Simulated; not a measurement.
# Band extrema and thermoelectric coefficients of Ge (6H polytype, cell built by hand), part 2 of 3

Aim: where do the bands of Ge (6H polytype, cell built by hand) have their extrema, how heavy are electrons and holes, and what Seebeck coefficient follows?

DFT r2SCAN, scalar-relativistic, plane waves, PAW; PAW set soft_1.

So far, gap on the ground-state mesh (eV): step 2 (a first look on a coarse mesh) 0.303.

This is not the structure that Ge takes at ambient pressure and room temperature (diamond type); it is a model or a phase of other conditions.

## 3. Relaxing the structure

Band edges move by tens of meV for each per cent of volume, so cell and ions are relaxed before anything is read from the bands.

The input, input.yaml:

```yaml
crystal:
  lattice:
    - [4.0, 0.0, 0.0]
    - [-2.0, 3.464102, 0.0]
    - [0.0, 0.0, 19.595918]
  atoms:
    - { symbol: Ge, position: [0.0, 0.0, 0.6875] }
    - { symbol: Ge, position: [0.333333, 0.666667, 0.854167] }
    - { symbol: Ge, position: [0.666667, 0.333333, 0.020833] }
    - { symbol: Ge, position: [0.0, 0.0, 0.1875] }
    - { symbol: Ge, position: [0.666667, 0.333333, 0.354167] }
    - { symbol: Ge, position: [0.333333, 0.666667, 0.520833] }
    - { symbol: Ge, position: [0.0, 0.0, 0.8125] }
    - { symbol: Ge, position: [0.333333, 0.666667, 0.979167] }
    - { symbol: Ge, position: [0.666667, 0.333333, 0.145833] }
    - { symbol: Ge, position: [0.0, 0.0, 0.3125] }
    - { symbol: Ge, position: [0.666667, 0.333333, 0.479167] }
    - { symbol: Ge, position: [0.333333, 0.666667, 0.645833] }
kpoints:
  mp_grid: { grid: [9, 9, 2] }
hamiltonian:
  xc: r2scan
  pseudopotentials: { kind: paw, paw: { folder: soft_1 } }
scf:
  occupations: { method: gaussian, width: 0.02 }
output:
  forces: true
  stress: true
  eigenvalues: true
  write_density: true
  write_potential: true
  elf: true
  volumetric_format: npy
relax:
  adjacent_minimum: "off"
  f_tol: 0.005
  max_steps: 80
  cell: { stress_tol: 0.05 }
```

Run with:

```console
$ dft run input.yaml --threads 4 --pin off --max-ram 10240MiB --backend cpu --events-out ev --progress --plain --runs-dir out
```

Numbers of over 12 decimals in the logs are rounded to 6 here.

Output:

```text
[...]
Crystal: 12 atoms, lattice volume = 271.529 Å³
Basis set: ecut = 500 eV, 6929 PW (Γ), exchange–correlation on 120×120×576 points (64 copies of the dense FFT grid, shifted against one another)
Bands: 101, of which v1, the nominal top of the filled ones, is band 84 counted from 1 (83 counted from 0)
Symmetry: 24 space group operations
[...]
k-points: 24 of 162
[...]
SCF iter   8: F=-51634.904081 eV  HF=-51634.904081 eV  |F-HF|=3.39e-8  |Δ(HF+E_count)|=   2.53e-6  Δρ=5.56e-6  dr2=6.71e-8  dr2_τ=8.63e-10  ethr=5.95e-11  ⟨swp⟩=8.3  Hψ=17092  notcnv=0
SCF 1 converged in 8 iterations: F = -51634.904081 eV  dr2 = 6.71e-8
[...]
relax step   1: F+E_penalty+E_count = -51634.90408141 eV  Δ(F+E_penalty+E_count) = +0.000e0 eV  max|allowed force component| = 1.173e-1 eV/Å  Δτ_max = 0.0000 Å  P = +0.556 GPa  Ω = 271.529 Å³  (8 SCF iters, dr2 threshold 1.00e-7 eV, accepted)
Crystal: 12 atoms, lattice volume = 273.465 Å³
Basis set: ecut = 500 eV, 6977 PW (Γ), exchange–correlation on 120×120×576 points (64 copies of the dense FFT grid, shifted against one another)
[...]
SCF iter   6: F=-51634.909806 eV  HF=-51634.909807 eV  |F-HF|=3.46e-7  |Δ(HF+E_count)|=   3.46e-7  Δρ=7.21e-6  dr2=1.78e-7  dr2_τ=1.47e-9  ethr=7.14e-10  ⟨swp⟩=11.0  Hψ=17582  notcnv=0
SCF 2 converged in 6 iterations: F = -51634.909806 eV  dr2 = 1.78e-7
[...]
relax step   2: F+E_penalty+E_count = -51634.90980640 eV  Δ(F+E_penalty+E_count) = -5.725e-3 eV  max|allowed force component| = 6.697e-2 eV/Å  Δτ_max = 0.0161 Å  P = +0.032 GPa  Ω = 273.465 Å³  energy of the carried Pulay correction = -2.867e-4 eV  (6 SCF iters, dr2 threshold 1.20e-6 eV, accepted)
Crystal: 12 atoms, lattice volume = 273.532 Å³
Basis set: ecut = 500 eV, 7001 PW (Γ), exchange–correlation on 120×120×576 points (64 copies of the dense FFT grid, shifted against one another)
[...]
SCF iter   5: F=-51634.911419 eV  HF=-51634.911419 eV  |F-HF|=1.70e-8  |Δ(HF+E_count)|=   1.42e-7  Δρ=6.78e-6  dr2=1.46e-7  dr2_τ=6.65e-10  ethr=1.67e-10  ⟨swp⟩=11.2  Hψ=17335  notcnv=0
SCF 3 converged in 5 iterations: F = -51634.911419 eV  dr2 = 1.46e-7
relax step   3: F+E_penalty+E_count = -51634.91141875 eV  Δ(F+E_penalty+E_count) = -1.612e-3 eV  max|allowed force component| = 9.789e-3 eV/Å  Δτ_max = 0.0055 Å  P = +0.017 GPa  Ω = 273.532 Å³  energy of the carried Pulay correction = -2.965e-4 eV  (5 SCF iters, dr2 threshold 2.80e-7 eV, accepted)
[...]
relax step   4: F+E_penalty+E_count = -51634.91143121 eV  Δ(F+E_penalty+E_count) = -1.246e-5 eV  max|allowed force component| = 7.924e-4 eV/Å  Δτ_max = 0.0006 Å  P = -0.000 GPa  Ω = 273.598 Å³  energy of the carried Pulay correction = -3.063e-4 eV  (5 SCF iters, dr2 threshold 5.99e-9 eV, accepted)
[...]
SCF iter   1: F=—  HF=-51634.911633 eV  |F-HF|=—  |Δ(HF+E_count)|=         —  Δρ=7.72e-6  dr2=8.59e-9  dr2_τ=3.10e-8  ethr=1.43e-7  ⟨swp⟩=3.2  Hψ=14188  notcnv=0
eigensolver tolerance schedule: the retry pair's looser diagonalisation over-reported the residual by 27878.24 of it (diagonalisation noise at an unbounded share of the residual, at the tolerance the schedule requests for it); recorded, not acted on — ethr = c·dr2/N_el stays at c = 1.0e-1
[...]
SCF iter   2: F=—  HF=-51634.911747 eV  |F-HF|=—  |Δ(HF+E_count)|=   1.14e-4  Δρ=4.60e-6  dr2=9.24e-9  dr2_τ=6.46e-9  ethr=5.11e-12  ⟨swp⟩=3.1  Hψ=6458  notcnv=0
[...]
SCF iter   4: F=-51634.911747 eV  HF=-51634.911747 eV  |F-HF|=2.91e-10  |Δ(HF+E_count)|=   4.46e-8  Δρ=2.05e-7  dr2=4.35e-11  dr2_τ=1.32e-11  ethr=1.00e-12  ⟨swp⟩=5.0  Hψ=11916  notcnv=0
SCF 5 converged in 4 iterations: F = -51634.911747 eV  dr2 = 4.35e-11
[...]
relax step   5: F+E_penalty+E_count = -51634.91174724 eV  Δ(F+E_penalty+E_count) = -3.160e-4 eV  max|allowed force component| = 7.944e-4 eV/Å  Δτ_max = 0.0000 Å  P = +0.000 GPa  Ω = 273.598 Å³  stress off target by 3.64e-3 GPa  SCF on the basis re-selected at this cell (its energy is not comparable with the rows above)  (4 SCF iters)
basis re-selected at this cell: Δ(F+E_penalty+E_count) = -3.160e-4 eV, ΔP = +0.001 GPa vs the last step (what re-selecting the basis moved, of the pressure what is left beyond the Pulay correction that the steps carried, after the strain that the cell walked since its last selection, with what the two solves' SCF thresholds leave and, on support functions, any second-order correction that the steps lacked; it is no m [...]
SCF converged after 4 iterations
Free energy (F): -51634.911747 eV
[...]
Internal energy: -51634.911747 eV  (E = F + TS)
E sigma→0 (E₀):  -51634.911747 eV
Fermi energy:    8.468632 eV
[...]
--- Forces (eV/Å), atoms counted from 1 ---
  atom   1  Ge    -0.00000000    -0.00000000     0.00014828
  atom   2  Ge     0.00000000     0.00000000    -0.00079436
  atom   3  Ge    -0.00000000     0.00000000    -0.00034449
  atom   4  Ge     0.00000000     0.00000000     0.00014828
  atom   5  Ge    -0.00000000    -0.00000000    -0.00079436
  atom   6  Ge     0.00000000    -0.00000000    -0.00034449
  atom   7  Ge    -0.00000000    -0.00000000    -0.00014828
  atom   8  Ge     0.00000000    -0.00000000     0.00034449
  atom   9  Ge    -0.00000000    -0.00000000     0.00079436
  atom  10  Ge     0.00000000     0.00000000    -0.00014828
  atom  11  Ge     0.00000000     0.00000000     0.00034449
  atom  12  Ge     0.00000000     0.00000000     0.00079436
  max |Σ_I F_I| component: 5.55e-17 eV/Å
--- Stress (GPa, compression-positive) ---
       -0.001098       0.000000       0.000000
        0.000000      -0.001098       0.000000
        0.000000       0.000000       0.003635
  P = ⅓ Tr σ = 0.0005 GPa (0.005 kbar)
--- Band table (eV; the first three rows and the last of 24) ---
  k-point 0: bands = [... 80 lower, 7.7901, 8.2104, 8.3084, 8.3084, 8.6280, 8.6551, 8.8216, 9.0071, ... 13 higher]
  k-point 1: bands = [... 80 lower, 8.1327, 8.1327, 8.1327, 8.1327, 8.6910, 8.6910, 9.2168, 9.2168, ... 13 higher]
  k-point 2: bands = [... 80 lower, 7.4772, 7.5257, 7.9516, 8.0676, 9.6531, 9.7486, 9.7730, 10.0297, ... 13 higher]
  k-point 23: bands = [... 80 lower, 5.5818, 5.5818, 5.7855, 5.7855, 10.4306, 10.4306, 10.4502, 10.4502, ... 13 higher]
--- Relaxed structure (4 steps of the walk, 4 accepted, 1 SCFs on fresh bases) ---
  F+E_penalty+E_count = -51634.91174724 eV   max|allowed force component| = 7.944e-4 eV/Å   (the final SCF, on the basis selected at the relaxed cell)
  cell:  # Å, volume = 273.5976 Å³
    - [4.005214, 0.0, 0.0]
    - [-2.002607, 3.468617, 0.0]
    - [0.0, 0.0, 19.693830]
  atoms:
    - { symbol: Ge, position: [0, 0, 0.687155] }
    - { symbol: Ge, position: [0.333333, 0.666667, 0.854676] }
    - { symbol: Ge, position: [0.666667, 0.333333, 0.020791] }
    - { symbol: Ge, position: [0, 0, 0.187155] }
    - { symbol: Ge, position: [0.666667, 0.333333, 0.354676] }
    - { symbol: Ge, position: [0.333333, 0.666667, 0.520791] }
    - { symbol: Ge, position: [0, 0, 0.812845] }
    - { symbol: Ge, position: [0.333333, 0.666667, 0.979209] }
    - { symbol: Ge, position: [0.666667, 0.333333, 0.145324] }
    - { symbol: Ge, position: [0, 0, 0.312845] }
    - { symbol: Ge, position: [0.666667, 0.333333, 0.479209] }
    - { symbol: Ge, position: [0.333333, 0.666667, 0.645324] }
```

Run time: 4 min. Hardware: 4 threads of Intel Xeon at 2.50GHz (Skylake/Cascade Lake), shared host; peak memory 1.8 GiB; 12 min of CPU time.

Relaxation path:

| step | energy less that of the first step (eV) | largest force component (eV/Å) | pressure (GPa) | volume (Å³) |
| --- | --- | --- | --- | --- |
| 1 | 0.0000 | 0.1173 | 0.56 | 271.53 |
| 2 | -0.0057 | 0.0670 | 0.03 | 273.46 |
| 3 | -0.0073 | 0.0098 | 0.02 | 273.53 |
| 4 | -0.0073 | 0.0008 | 0.00 | 273.60 |
| 5* | -0.0077 | 0.0008 | 0.00 | 273.60 |

Relaxation steps marked * repeat the geometry before them on a plane-wave basis chosen anew for their cell, so energy and pressure can jump there.

The run keeps the 24 symmetry operations that it works with, so distortions that break them were not tested.

| conventional cell, symmetrised | before | after | change |
| --- | --- | --- | --- |
| a (Å) | 4.000 | 4.005 | +0.1 % |
| b (Å) | 4.000 | 4.005 | +0.1 % |
| c (Å) | 19.596 | 19.694 | +0.5 % |
| volume (Å³/atom) | 22.63 | 22.80 | +0.8 % |

The atoms that moved most (Å, as changes of fractional coordinates times the final cell):

```
atom     dx     dy      dz  length
 Ge2  0.000  0.000   0.010   0.010
 Ge9  0.000  0.000  -0.010   0.010
Ge12  0.000  0.000  -0.010   0.010
 Ge5  0.000  0.000   0.010   0.010
 Ge7  0.000  0.000   0.007   0.007
 Ge4  0.000  0.000  -0.007   0.007
 Ge1  0.000  0.000  -0.007   0.007
Ge10  0.000  0.000   0.007   0.007
```

This step gave:

```
free energy                         : -51634.9117 eV
pressure                            : 4.80e-4 GPa
energy per atom                     : -4302.9093 eV
volume per atom                     : 22.80 Å³/atom
gap on the ground-state mesh        : 0.3196 eV
direct gap on the ground-state mesh : 0.3196 eV
```

Electrostatic potential energy in the ac plane at fractional y = 0.000, with atoms of Ge within 0.2 Å of it. With pseudopotentials it is smooth inside the atoms' cores, unlike the true potential.

Values in eV, 24 rows by 14 columns, each cell a mean:
```
 12  11  11  10   9   7   6   5   6   8   9  10  11  11
 12  12  11  11  11  10   9   9  10  10  11  11  11  12
  9  10  10  10  10   9   9   8   9  10  10  10  10   9
 -9  -8  -3   4   7   7   6   6   7   8   7   2  -6  -8
-10 -11 -13  -5   6   9   9  10   9   8   3  -8 -14 -11
 -5  -3   2   6  10  11  11  11  11  11   9   5  -1  -4
 -9  -8  -3   4   9  10  11  11  11  10   7   2  -6  -8
-10 -11 -14  -5   6   8   9   9   9   8   3  -8 -14 -11
 -5  -3   2   6   8   7   6   6   7   8   8   6   0  -4
 11  11  11  11  11  10   9   9  10  10  11  11  11  11
 12  12  11  11  10   9   9   8   9  10  11  11  11  12
 12  11  11  10   9   7   5   4   6   7   9  10  11  11
 12  11  11  10   9   7   6   5   6   8   9  10  11  11
 12  12  11  11  11  10   9   9  10  10  11  11  11  12
  9  10  10  10  10   9   9   8   9  10  10  10  10  10
 -9  -8  -3   4   7   7   6   6   7   8   7   2  -6  -8
-10 -11 -13  -5   6   9   9  10   9   8   3  -8 -14 -11
 -5  -3   2   6  10  11  11  11  11  11   9   5  -1  -4
 -9  -8  -3   4   9  10  11  11  11  10   7   2  -6  -8
-10 -11 -13  -5   6   8   9   9   9   8   3  -8 -14 -11
 -5  -3   2   6   8   8   6   6   7   8   8   5   0  -4
 11  11  11  11  11  10   9   9  10  10  11  11  11  11
 12  12  11  11  10   9   9   8   9  10  11  11  11  12
 12  11  11  10   9   7   5   4   6   7   9  10  11  11
```
Columns run along a (4.0 Å; values clipped at the 3rd and 97th percentile), rows up along c (19.7 Å). Atoms in or near the plane, at fractional coordinates: Ge at (0.00, 0.69), Ge at (0.00, 0.19), Ge at (0.00, 0.81), Ge at (0.00, 0.31).

ELF in the ac plane at fractional y = 0.000, with atoms of Ge within 0.2 Å of it. It is the smooth field of the valence electrons, not physical close to the nuclei.

Ten even steps from '_' (0.01) to '@' (0.74), each cell a mean:
```
____..--**%%@@@@%%##++::____
________::--==++==--..______
::::::----==========----::::
====**##%%##**++**%%%%##++==
==::==**##**====++####**--::
######**==::____..::++######
++******==::......--++****++
==::==**%%##++++**%%##**--::
==++**######++++**######++++
........::--======--::......
______..--==++++++==::..____
____..--##%%@@@@@@%%**--____
____..--**%%@@@@%%##++::____
________::--==++==--..______
::::::----==========----::::
====**##%%##**++**%%%%##++==
==::==**##**====++####**--::
######**==::____..::++######
++******==--......--++****++
==::==**%%##++++**%%##**--::
==++**######++++**######++++
........::--======--::......
______..--==++++++==::..____
____..==##%%@@@@@@%%**--____
```
Columns run along a (4.0 Å), rows up along c (19.7 Å). Atoms in or near the plane, at fractional coordinates: Ge at (0.00, 0.69), Ge at (0.00, 0.19), Ge at (0.00, 0.81), Ge at (0.00, 0.31).

Valence density in the ac plane at fractional y = 0.000, with atoms of Ge within 0.2 Å of it. It is the smooth field of the valence electrons, not physical close to the nuclei.

Ten steps, logarithmic in the rise over the least value, from '0' (0 e/Å³) to '9' (28 e/Å³), each cell a mean:
```
00000111110000
00000000000000
00000000000000
54211111111124
98321000011258
32110000000122
54210000000124
98421100011258
22111111111112
00000000000000
00000000000000
00001111110000
00000111110000
00000000000000
00000000000000
54211111111124
98421000011258
32110000000122
54210000000124
98321100011258
32111111111112
00000000000000
00000000000000
00001111110000
```
Columns run along a (4.0 Å), rows up along c (19.7 Å). Atoms in or near the plane, at fractional coordinates: Ge at (0.00, 0.69), Ge at (0.00, 0.19), Ge at (0.00, 0.81), Ge at (0.00, 0.31).

## 4. Tight relaxation

The runs that follow take small differences, which need a base closer to rest than an ordinary relaxation gives.

The input, input.yaml:

```yaml
crystal:
  lattice:
    - [4.0052143678, 0.0, 0.0]
    - [-2.0026071839, 3.4686173901, 0.0]
    - [0.0, 0.0, 19.6938299682]
  atoms:
    - { symbol: Ge, position: [0.0, 0.0, 0.687154515] }
    - { symbol: Ge, position: [0.3333333333, 0.6666666667, 0.8546763635] }
    - { symbol: Ge, position: [0.6666666667, 0.3333333333, 0.0207913662] }
    - { symbol: Ge, position: [0.0, 0.0, 0.187154515] }
    - { symbol: Ge, position: [0.6666666667, 0.3333333333, 0.3546763635] }
    - { symbol: Ge, position: [0.3333333333, 0.6666666667, 0.5207913662] }
    - { symbol: Ge, position: [0.0, 0.0, 0.812845485] }
    - { symbol: Ge, position: [0.3333333333, 0.6666666667, 0.9792086338] }
    - { symbol: Ge, position: [0.6666666667, 0.3333333333, 0.1453236365] }
    - { symbol: Ge, position: [0.0, 0.0, 0.312845485] }
    - { symbol: Ge, position: [0.6666666667, 0.3333333333, 0.4792086338] }
    - { symbol: Ge, position: [0.3333333333, 0.6666666667, 0.6453236365] }
kpoints:
  mp_grid: { grid: [9, 9, 2] }
hamiltonian:
  xc: r2scan
  pseudopotentials: { kind: paw, paw: { folder: soft_1 } }
scf:
  occupations: { method: fixed }
output:
  forces: true
  stress: true
  eigenvalues: true
relax:
  adjacent_minimum: "off"
  f_tol: 0.001
  max_steps: 60
  cell: { stress_tol: 0.01 }
```

Output:

```text
[...]
Crystal: 12 atoms, lattice volume = 273.598 Å³
Basis set: ecut = 500 eV, 7001 PW (Γ), exchange–correlation on 120×120×576 points (64 copies of the dense FFT grid, shifted against one another)
Bands: 101, of which v1, the nominal top of the filled ones, is band 84 counted from 1 (83 counted from 0)
Symmetry: 24 space group operations
[...]
k-points: 24 of 162
[...]
- { symbol: Ge, position: [0.666667, 0.333333, 0.3546763635] }
    - { symbol: Ge, position: [0.333333, 0.666667, 0.5207913662] }
    - { symbol: Ge, position: [0.0, 0.0, 0.812845485] }
    - { symbol: Ge, position: [0.333333, 0.666667, 0.9792086338] }
    - { symbol: Ge, position: [0.666667, 0.333333, 0.1453236365] }
    - { symbol: Ge, position: [0.0, 0.0, 0.312845485] }
    - { symbol: Ge, position: [0.666667, 0.333333, 0.4792086338] }
    - { symbol: Ge, position: [0.333333, 0.666667, 0.6453236365] }
[key lines of the parts left out:]
SCF converged after 5 iterations
Free energy (F): -51634.911747 eV
Fermi energy:    8.308398 eV
P = ⅓ Tr σ = 0.0005 GPa (0.005 kbar)
```

Elapsed: 1.9 min, on 4 threads; peak memory 1.8 GiB.

Little changed from the start: no atom moved by 0.005 Å and no cell edge by 0.1 %.

This step gave:

```yaml
pressure: 4.81e-4 GPa
```

## 5. Band mesh and path

Transport needs the bands over the whole zone. They are solved at fixed density on 12×12×2 points, with empty bands.

input.yaml, the sections that differ from step 4:

```yaml
kpoints:
  mp_grid: { grid: [9, 9, 2] }
  band_path:
    path:
      - [[0.0, 0.0, 0.0], [0.5, 0.0, 0.0], [0.33333333, 0.33333333, 0.0], [0.0, 0.0, 0.0], [0.0, 0.0, 0.5], [0.5, 0.0, 0.5], [0.33333333, 0.33333333, 0.5], [0.0, 0.0, 0.5]]
      - [[0.5, 0.0, 0.5], [0.5, 0.0, 0.0]]
      - [[0.33333333, 0.33333333, 0.5], [0.33333333, 0.33333333, 0.0]]
    npoints: 8
scf:
  occupations: { method: gaussian, width: 0.01 }
  n_extra_bands: 18
output:
  eigenvalues: true
  boltztrap: { nscf_kmesh: [12, 12, 2] }
checkpoint:
  read: start.run
  write: ck
  compress: false
  write_wavefunctions: false
  write_every: 100000
# crystal, hamiltonian: as in step 4
# relax: removed
```

Output:

```text
[...]
Crystal: 12 atoms, lattice volume = 273.598 Å³
Basis set: ecut = 500 eV, 7001 PW (Γ), exchange–correlation on 120×120×576 points (64 copies of the dense FFT grid, shifted against one another)
Bands: 102, of which v1, the nominal top of the filled ones, is band 84 counted from 1 (83 counted from 0)
Symmetry: 24 space group operations
[...]
k-points: 24 of 162
[...]
SCF iter   3: F=-51634.911747 eV  HF=-51634.911747 eV  |F-HF|=3.35e-10  |Δ(HF+E_count)|=  5.17e-10  Δρ=2.75e-7  dr2=1.11e-10  dr2_τ=3.23e-12  ethr=1.00e-12  ⟨swp⟩=1.0  Hψ=6744  notcnv=0
SCF 1 converged in 3 iterations: F = -51634.911747 eV  dr2 = 1.11e-10
[...]
NSCF: frozen V_eff on 75 k-points
[...]
SCF converged after 3 iterations
Free energy (F): -51634.911747 eV
[...]
Internal energy: -51634.911747 eV  (E = F + TS)
E sigma→0 (E₀):  -51634.911747 eV
Fermi energy:    8.468306 eV
[...]
--- Band table (eV; the first three rows and the last of 24) ---
  k-point 0: bands = [... 80 lower, 7.7901, 8.2104, 8.3084, 8.3084, 8.6280, 8.6551, 8.8216, 9.0071, ... 14 higher]
  k-point 1: bands = [... 80 lower, 8.1327, 8.1327, 8.1327, 8.1327, 8.6910, 8.6910, 9.2168, 9.2168, ... 14 higher]
  k-point 2: bands = [... 80 lower, 7.4772, 7.5257, 7.9516, 8.0676, 9.6530, 9.7486, 9.7730, 10.0297, ... 14 higher]
  k-point 23: bands = [... 80 lower, 5.5818, 5.5818, 5.7855, 5.7855, 10.4306, 10.4306, 10.4502, 10.4502, ... 14 higher]
```

The job ended after 98 s (4 threads; peak memory 2.1 GiB).

Electronic bands along the path, in eV, zero at the Fermi level of the run; v1 is the highest filled band, c1 the lowest empty one:

```csv
point,v4,v3,v2,v1,c1,c2,c3,c4
Γ,-0.68,-0.26,-0.16,-0.16,0.16,0.19,0.35,0.54
halfway,-1.63,-1.62,-1.28,-1.05,0.82,0.85,1.34,1.75
M,-2.26,-2.26,-2.13,-1.69,0.55,0.56,0.86,1.13
halfway,-2.82,-2.55,-2.41,-2.29,1.28,1.69,1.78,1.88
K,-3.17,-2.62,-2.56,-2.56,1.43,1.48,1.48,3.02
halfway,-2.24,-2.21,-1.93,-1.25,1.60,2.01,2.18,2.56
Γ,-0.68,-0.26,-0.16,-0.16,0.16,0.19,0.35,0.54
halfway,-0.51,-0.51,-0.21,-0.21,0.18,0.29,0.59,0.73
A,-0.34,-0.34,-0.34,-0.34,0.22,0.22,0.75,0.75
halfway,-1.58,-1.58,-1.23,-1.23,0.98,0.98,1.38,1.38
L,-2.29,-2.29,-1.86,-1.86,0.42,0.42,0.84,0.84
halfway,-2.91,-2.91,-2.21,-2.21,1.25,1.25,2.14,2.14
H,-2.89,-2.89,-2.68,-2.68,1.96,1.96,1.98,1.98
halfway,-2.32,-2.32,-1.41,-1.41,1.83,1.83,2.17,2.17
A,-0.34,-0.34,-0.34,-0.34,0.22,0.22,0.75,0.75
jump to L,-2.29,-2.29,-1.86,-1.86,0.42,0.42,0.84,0.84
halfway,-2.49,-2.15,-2.04,-1.73,0.42,0.53,0.86,0.97
M,-2.26,-2.26,-2.13,-1.69,0.55,0.56,0.86,1.13
jump to H,-2.89,-2.89,-2.68,-2.68,1.96,1.96,1.98,1.98
halfway,-3.09,-2.69,-2.62,-2.62,1.58,1.63,1.63,2.55
K,-3.17,-2.62,-2.56,-2.56,1.43,1.48,1.48,3.02
```

On this path the gap is direct, 0.32 eV, with the valence top at Γ and the conduction bottom at Γ.

(Continued in part 3 of 3.)

[Launcher and loader lines and one remark on files are left out of these logs.]

[Logs are printed without paths, hosts, clocks, repeated set-up lines and the standing remarks that a program may print on its own settings, such as how far it seeks lower states.]

[Hosts, paths, dates, database ids (printed as entryN), source tags and the programs' standing remarks are cut or masked in the printed files.]
